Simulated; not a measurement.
# Narrow SiC nanotubes: metal or semiconductor?

Which of these narrow tubes have a gap, and how does it change with the diameter?

**Method.** Plane waves with PAW datasets, Fermi-Dirac smearing of 0.05 eV, PBE, about 7 Å of vacuum, atoms and period relaxed. Diameters are those of the rolled flat sheet, a√(n² + nm + m²)/π with a = 3.1 Å.

The runs side by side:

| (n,m) | diameter (Å) | (n − m) mod 3 | gap (eV) |
| --- | --- | --- | --- |
| (4,0) | 3.95 | 1 | 0.00 |
| (5,0) | 4.93 | 2 | 0.23 |
| (6,0) | 5.92 | 0 | 0.72 |
| (7,0) | 6.91 | 1 | 1.20 |
| (8,0) | 7.89 | 2 | 1.35 |
| (9,0) | 8.88 | 0 | 1.53 |
| (10,0) | 9.87 | 1 | 1.74 |

What this shows: The gap runs from 0.00 to 1.74 eV, largest for (10,0). 1 of 7 have no gap; it is 0.00 eV in the narrowest tube and 1.74 eV in the widest.

**Limits.** Kohn-Sham gaps of isolated tubes; no spin, no spin-orbit coupling, no excitons. Runs on some systems are kept out of this data set and are not in the table, so it may lack members of the series.

Wall times in the study that this comes from, which may hold more runs than are used here (PBE, SiC, cutoff 420 eV), all on 4 threads of Arm Neoverse V1, shared host:

| run | atoms | k-mesh | wall time |
| --- | --- | --- | --- |
| cell relaxation | 16 | 1×1×15 | 32 s |
| SCF, bands and DOS | 16 | 1×1×16 | 48 s |
| cell relaxation | 20 | 1×1×15 | 57 s |
| SCF, bands and DOS | 20 | 1×1×16 | 92 s |
| cell relaxation | 24 | 1×1×15 | 63 s |
| SCF, bands and DOS | 24 | 1×1×16 | 2.4 min |
| cell relaxation | 28 | 1×1×15 | 93 s |
| SCF, bands and DOS | 28 | 1×1×15 | 4.2 min |
| cell relaxation | 32 | 1×1×15 | 93 s |
| SCF, bands and DOS | 32 | 1×1×15 | 4.7 min |
| cell relaxation | 36 | 1×1×15 | 2.5 min |
| SCF, bands and DOS | 36 | 1×1×15 | 7.9 min |
| cell relaxation | 40 | 1×1×15 | 3 min |
| SCF, bands and DOS | 40 | 1×1×15 | 9 min |
